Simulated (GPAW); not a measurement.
# 1T-SnBr2 monolayer: simulated STM images

What would a tunnelling microscope show on 1T-SnBr2 monolayer?

Program: GPAW 26.7.0. Level of theory: GPAW, PAW setups; layer in a repeated cell with vacuum, relaxation of atoms and in-plane cell, in the first sound run; inputs show where later runs differ. Results are calculated unless marked as measured.

Report form: the programs' logs are mostly left out.

## (1) Starting point

The cell holds 3 atoms: 2 Br and 1 Sn. Cell: a = 3.534 Å, b = 3.534 Å, c = 21.027 Å, α = 90.0°, β = 90.0°, γ = 120.0°. Vacuum lies along c.

As a file:

```cif
data_structure
_symmetry_space_group_name_H-M 'P 1'
_symmetry_Int_Tables_number 1
_cell_length_a 3.5344
_cell_length_b 3.5344
_cell_length_c 21.0267
_cell_angle_alpha 90.000
_cell_angle_beta 90.000
_cell_angle_gamma 120.000
_cell_volume 227.47
loop_
_atom_site_label
_atom_site_type_symbol
_atom_site_fract_x
_atom_site_fract_y
_atom_site_fract_z
_atom_site_occupancy
Br1 Br 0.66667 0.33333 0.42803 1
Sn2 Sn 0.00000 0.00000 0.50000 1
Br3 Br 0.33333 0.66667 0.57197 1
```

## (2) Relaxing the atoms

Forces are removed first; all later runs use this geometry.

Contents of run.py:

```python
import json
import numpy as np
from ase import Atoms
from ase.filters import FrechetCellFilter
from ase.optimize import BFGS
from gpaw import GPAW, PW

slab = Atoms(
    ['Br', 'Sn', 'Br'],
    positions=[
        [1.76718, 1.02028, 9.00000],
        [0.00000, 0.00000, 10.51336],
        [-0.00000, 2.04056, 12.02672]],
    cell=[[3.53435, 0.0, 0.0], [-1.76718, 3.06084, 0.0], [0.0, 0.0, 21.0267]],
    pbc=[True, True, True])

slab.calc = GPAW(mode=PW(600), xc='PBE', kpts={'size': (9, 9, 1), 'gamma': True},
                 occupations={'name': 'fermi-dirac', 'width': 0.05}, nbands='200%',
                 convergence={'density': 1e-05}, maxiter=200,
                 symmetry={'tolerance': 1e-3}, txt='slab.txt')
result = {}
# The in-plane cell is free; stress needs a cell that repeats along all three vectors
path = []
opt = BFGS(FrechetCellFilter(slab, mask=[1, 1, 0, 0, 0, 1]), maxstep=0.2)
opt.attach(lambda: path.append((slab.get_potential_energy(), slab.positions.tolist(), slab.get_forces().tolist())))
result['relaxed'] = bool(opt.run(fmax=0.02, steps=45))
result['path'] = path
result['cell'] = slab.cell.tolist()
print('in-plane lattice', slab.cell.cellpar().round(4)[[0, 1, 5]])
energy = slab.get_potential_energy()
fermi = slab.calc.get_fermi_level()
v = slab.calc.get_electrostatic_potential().mean((0, 1)) - fermi
n = slab.calc.get_pseudo_density().mean((0, 1))
L = slab.cell[2, 2]
z = np.arange(len(v)) * L / len(v)
low, high = slab.positions[:, 2].min(), slab.positions[:, 2].max()
below, above = np.interp([low - 6.8, high + 6.8], z, v)
slopes = [np.interp(x, z, np.gradient(v, z)) for x in (low - 6.8, high + 6.8)]
eps = np.array([[slab.calc.get_eigenvalues(k, s) for k in range(len(slab.calc.get_ibz_k_points()))]
                for s in range(slab.calc.get_number_of_spins())]) - fermi
top, bottom = eps[eps < 0].max(), eps[eps > 0].min()
dipole = slab.get_dipole_moment()[2]
print(f'energy {energy:.4f} eV, Fermi level {fermi:.4f} eV, dipole {dipole:.5f} e A')
print(f'potential 6.8 A off the faces, from the Fermi level: lower {below:.4f} eV, upper {above:.4f} eV')
print(f'slope of the potential there: lower {slopes[0]:.5f}, upper {slopes[1]:.5f} eV/A')
print(f'nearest levels on the mesh: {top:.4f} and {bottom:.4f} eV')
print('magnetic moment', round(slab.get_magnetic_moment(), 3))
result.update(energy=energy, fermi=fermi, dipole=dipole, below=below, above=above, slopes=slopes, edges=[top, bottom],
              z=z.tolist(), v=v.tolist(), n=n.tolist(), positions=slab.positions.tolist(),
              forces=slab.get_forces(apply_constraint=False).tolist(), moments=slab.get_magnetic_moments().tolist())
json.dump(result, open('result.json', 'w'))
```

Run with:

```sh
$ OMP_NUM_THREADS=1 OPENBLAS_NUM_THREADS=1 python run.py
```

It took 8.2 min on 1 thread of Intel Xeon Platinum 8375C at 2.90GHz (Ice Lake), shared host; peak memory 0.51 GiB.

Numbers from this step:

- dipole along the normal: 1.53e-4 e·Å
- levels nearest the Fermi level on the mesh: -1.071, 1.083 eV from the Fermi level

The electrostatic potential energy of an electron (without an applied field's), less the Fermi level, planar mean by z:

z (Å), electrostatic potential energy of an electron (without an applied field's), less the Fermi level, planar mean (eV) and a bar from the least value:
```
        0        5.4 ##############################
        1        5.4 ##############################
        2        5.4 ##############################
        3        5.4 ##############################
        4        5.4 ##############################
        5        5.4 ##############################
        6        5.4 ##############################
        7        5.3 ##############################
        8        3.1 #########################
        9       -7.5 
       10       -4.5 #######
       11       -4.9 ######
       12       -7.3 
       13        2.9 ########################
       14        5.3 ##############################
       15        5.4 ##############################
       16        5.4 ##############################
       17        5.4 ##############################
       18        5.4 ##############################
       19        5.4 ##############################
       20        5.4 ##############################
```

Pseudo valence density, planar mean against z:

```csv
z (Å),"pseudo valence density, planar mean (e/Å³)"
5,1.1e-5
6,2.4e-4
7,0.00539
8,0.117
9,0.250
10,0.335
11,0.362
12,0.254
13,0.124
14,0.00593
15,2.6e-4
16,1.1e-5
```

The relaxation lowered the energy of the cell by 4.27 eV (energies extrapolated to zero smearing; the optimiser's log prints free energies). The largest force left on a free atom is 0.0014 eV/Å.

## (3) The slab's potential

With the geometry fixed, the planar mean of the potential gives the vacuum level on each side.

This step: GPAW, PAW setups; slab in vacuum (GPAW 26.7.0).

The cell differs from the one that the last finished run ended in (c 21.027 → 21.315 Å).

Contents of run.py:

```python
import json
import numpy as np
from ase import Atoms
from ase.dft.stm import STM
from gpaw import GPAW, PW

slab = Atoms(
    ['Br', 'Sn', 'Br'],
    positions=[
        [2.19742, 1.26868, 9.00000],
        [-0.00000, 0.00000, 10.65738],
        [0.00000, 2.53736, 12.31475]],
    cell=[[4.39483, 0.0, 0.0], [-2.19742, 3.80604, 0.0], [0.0, 0.0, 21.3148]],
    pbc=[True, True, False])

slab.calc = GPAW(mode=PW(400), xc='PBE', kpts={'size': (9, 9, 1), 'gamma': True},
                 occupations={'name': 'fermi-dirac', 'width': 0.05}, nbands='200%',
                 convergence={'density': 1e-05}, maxiter=200,
                 poissonsolver={'dipolelayer': 'xy'},
                 symmetry={'tolerance': 1e-3}, txt='slab.txt')
result = {}
energy = slab.get_potential_energy()
fermi = slab.calc.get_fermi_level()
v = slab.calc.get_electrostatic_potential().mean((0, 1)) - fermi
n = slab.calc.get_pseudo_density().mean((0, 1))
L = slab.cell[2, 2]
z = np.arange(len(v)) * L / len(v)
low, high = slab.positions[:, 2].min(), slab.positions[:, 2].max()
below, above = np.interp([low - 6.8, high + 6.8], z, v)
slopes = [np.interp(x, z, np.gradient(v, z)) for x in (low - 6.8, high + 6.8)]
eps = np.array([[slab.calc.get_eigenvalues(k, s) for k in range(len(slab.calc.get_ibz_k_points()))]
                for s in range(slab.calc.get_number_of_spins())]) - fermi
top, bottom = eps[eps < 0].max(), eps[eps > 0].min()
dipole = slab.get_dipole_moment()[2]
print(f'energy {energy:.4f} eV, Fermi level {fermi:.4f} eV, dipole {dipole:.5f} e A')
print(f'potential 6.8 A off the faces, from the Fermi level: lower {below:.4f} eV, upper {above:.4f} eV')
print(f'slope of the potential there: lower {slopes[0]:.5f}, upper {slopes[1]:.5f} eV/A')
print(f'nearest levels on the mesh: {top:.4f} and {bottom:.4f} eV')
print('magnetic moment', round(slab.get_magnetic_moment(), 3))
result.update(energy=energy, fermi=fermi, dipole=dipole, below=below, above=above, slopes=slopes, edges=[top, bottom],
              z=z.tolist(), v=v.tolist(), n=n.tolist(), positions=slab.positions.tolist(),
              forces=slab.get_forces(apply_constraint=False).tolist(), moments=slab.get_magnetic_moments().tolist())

# Images need the states of the whole zone, up to time reversal
slab.calc = slab.calc.fixed_density(symmetry={'point_group': False}, txt='states.txt', nbands='260%',
                                    convergence={'bands': 'CBM+0.8'})
stm = STM(slab)
result['stm'] = []
for bias in [-0.5, 0.5]:
    height = high + 3.0
    current = stm.get_averaged_current(bias, height)
    x, y, h = stm.scan(bias, current)
    i, f = divmod(height / L * stm.ldos.shape[2], 1)
    I = abs((1 - f) * stm.ldos[:, :, int(i)] + f * stm.ldos[:, :, int(i) + 1])
    print(f'bias {bias} V: mean current at 3.0 A {current:.4e}, corrugation {np.ptp(h):.4f} A')
    result['stm'].append(dict(bias=bias, current=current, h=(h - high).tolist(), I=I.tolist()))
json.dump(result, open('result.json', 'w'))
```

Run time: 1.9 min. Hardware: 1 thread; peak memory 0.49 GiB.

This step gave:

```
dipole along the normal                    : -6.47e-4 e·Å
levels nearest the Fermi level on the mesh : -1.165, 0.9911 eV from the Fermi level
upper work function                        : 5.345 eV
lower work function                        : 5.340 eV
upper ionisation energy                    : 6.511 eV
```

The electrostatic potential energy of an electron (without an applied field's), less the Fermi level, planar mean by z:

```csv
z (Å),"electrostatic potential energy of an electron (without an applied field's), less the Fermi level, planar mean (eV)"
0.0,5.34
0.5,5.34
1.0,5.34
1.5,5.34
2.0,5.34
2.5,5.34
3.0,5.34
3.5,5.34
4.0,5.34
4.5,5.34
5.0,5.34
5.5,5.34
6.0,5.34
6.5,5.33
7.0,5.28
7.5,5.04
8.0,3.88
8.5,-1.08
9.0,-8.05
9.5,-3.25
10.0,-2.92
10.5,-9.62
11.0,-7.19
11.5,-1.83
12.0,-5.61
12.5,-6.50
13.0,1.52
13.5,4.52
14.0,5.18
14.5,5.31
15.0,5.34
15.5,5.34
16.0,5.34
16.5,5.35
17.0,5.35
17.5,5.35
18.0,5.35
18.5,5.35
19.0,5.35
19.5,5.35
20.0,5.35
20.5,5.35
21.0,5.34
```

Pseudo valence density, planar mean against z:

```csv
z (Å),"pseudo valence density, planar mean (e/Å³)"
5.5,3.2e-5
6.0,1.5e-4
6.5,7.4e-4
7.0,0.00348
7.5,0.0173
8.0,0.0806
8.5,0.222
9.0,0.238
9.5,0.269
10.0,0.266
10.5,0.736
11.0,0.519
11.5,0.244
12.0,0.269
12.5,0.241
13.0,0.170
13.5,0.0465
14.0,0.00973
14.5,0.00190
15.0,4.1e-4
15.5,8.7e-5
16.0,1.8e-5
```

The layer is gapped, so the Fermi level lies somewhere inside the gap, set by smearing and numerics, and these work functions are no property of the material; the band edges below the vacuum level are. The potential is flat to 2.8e-5 eV/Å where it is read, so the vacuum is wide enough. At -0.5 and 0.5 V the search found no usable constant-current contour near the set height, since the window lies inside the gap and carries no current, so the printed corrugation is no image; it is left out.

## (4) A changed run

One more run, with changed settings.

run.py, as its differences from that of step 3:

```diff
@@ -3,3 +3,2 @@
 from ase import Atoms
-from ase.dft.stm import STM
 from gpaw import GPAW, PW
@@ -15,5 +14,5 @@
 
-slab.calc = GPAW(mode=PW(400), xc='PBE', kpts={'size': (9, 9, 1), 'gamma': True},
+slab.calc = GPAW(mode=PW(400), xc='pbe96', kpts={'size': (9, 9, 1), 'gamma': True},
                  occupations={'name': 'fermi-dirac', 'width': 0.05}, nbands='200%',
-                 convergence={'density': 1e-05}, maxiter=200,
+                 convergence={'density': 1e-05}, maxiter=100,
                  poissonsolver={'dipolelayer': 'xy'},
@@ -42,16 +41,2 @@
               forces=slab.get_forces(apply_constraint=False).tolist(), moments=slab.get_magnetic_moments().tolist())
-
-# Images need the states of the whole zone, up to time reversal
-slab.calc = slab.calc.fixed_density(symmetry={'point_group': False}, txt='states.txt', nbands='260%',
-                                    convergence={'bands': 'CBM+0.8'})
-stm = STM(slab)
-result['stm'] = []
-for bias in [-0.5, 0.5]:
-    height = high + 3.0
-    current = stm.get_averaged_current(bias, height)
-    x, y, h = stm.scan(bias, current)
-    i, f = divmod(height / L * stm.ldos.shape[2], 1)
-    I = abs((1 - f) * stm.ldos[:, :, int(i)] + f * stm.ldos[:, :, int(i) + 1])
-    print(f'bias {bias} V: mean current at 3.0 A {current:.4e}, corrugation {np.ptp(h):.4f} A')
-    result['stm'].append(dict(bias=bias, current=current, h=(h - high).tolist(), I=I.tolist()))
 json.dump(result, open('result.json', 'w'))
```

It took 0.81 s on 1 thread; peak memory 0.1 GiB.

The program refused the input before any cycle.

The program's message: “NameError: Unknown functional: pbe96.”

The change that led to it: xc = "pbe96".

## (5) Summary of results

```yaml
work_function_upper_and_lower_face_fermi_level_placed_in_the_gap_by_the_smearing: 5.345 and 5.340 eV
ionisation_energy_from_the_upper_face_highest_filled_level_on_the_mesh: 6.51 eV
electron_affinity_from_the_upper_face_lowest_empty_kohn_sham_level_on_the_mesh: 4.35 eV
dipole_along_the_normal: -6.5e-4 e Å
```

With plane waves and PBE the ionisation energy from the upper face is 6.51 eV and the Kohn-Sham electron affinity 4.35 eV. The levels nearest the Fermi level on the mesh lie 2.16 eV apart, so the slab is gapped there: the smearing puts the Fermi level inside the gap, and from either face the ionisation energy is the work function plus 1.2 eV. Both are Kohn-Sham levels on the mesh, and semilocal gaps are too small, so the affinity tends to come out too large and the ionisation energy too small. The starting lattice was a guess from atomic radii; the relaxation moved it by 24 %. The small printed dipole stands for a step of 7.0 meV from the lower to the upper face, and the probes find 5.8 meV; values this small are near the numerical noise of both. The layer's cell and atoms come from the relaxation; spin-orbit coupling and temperature are left out.

[Logs are printed without paths, hosts, clocks, repeated set-up lines and the standing remarks that a program may print on its own settings, such as how far it seeks lower states.]

[Hosts, paths, dates, database ids (printed as entryN), source tags and the programs' standing remarks are cut or masked in the printed files.]
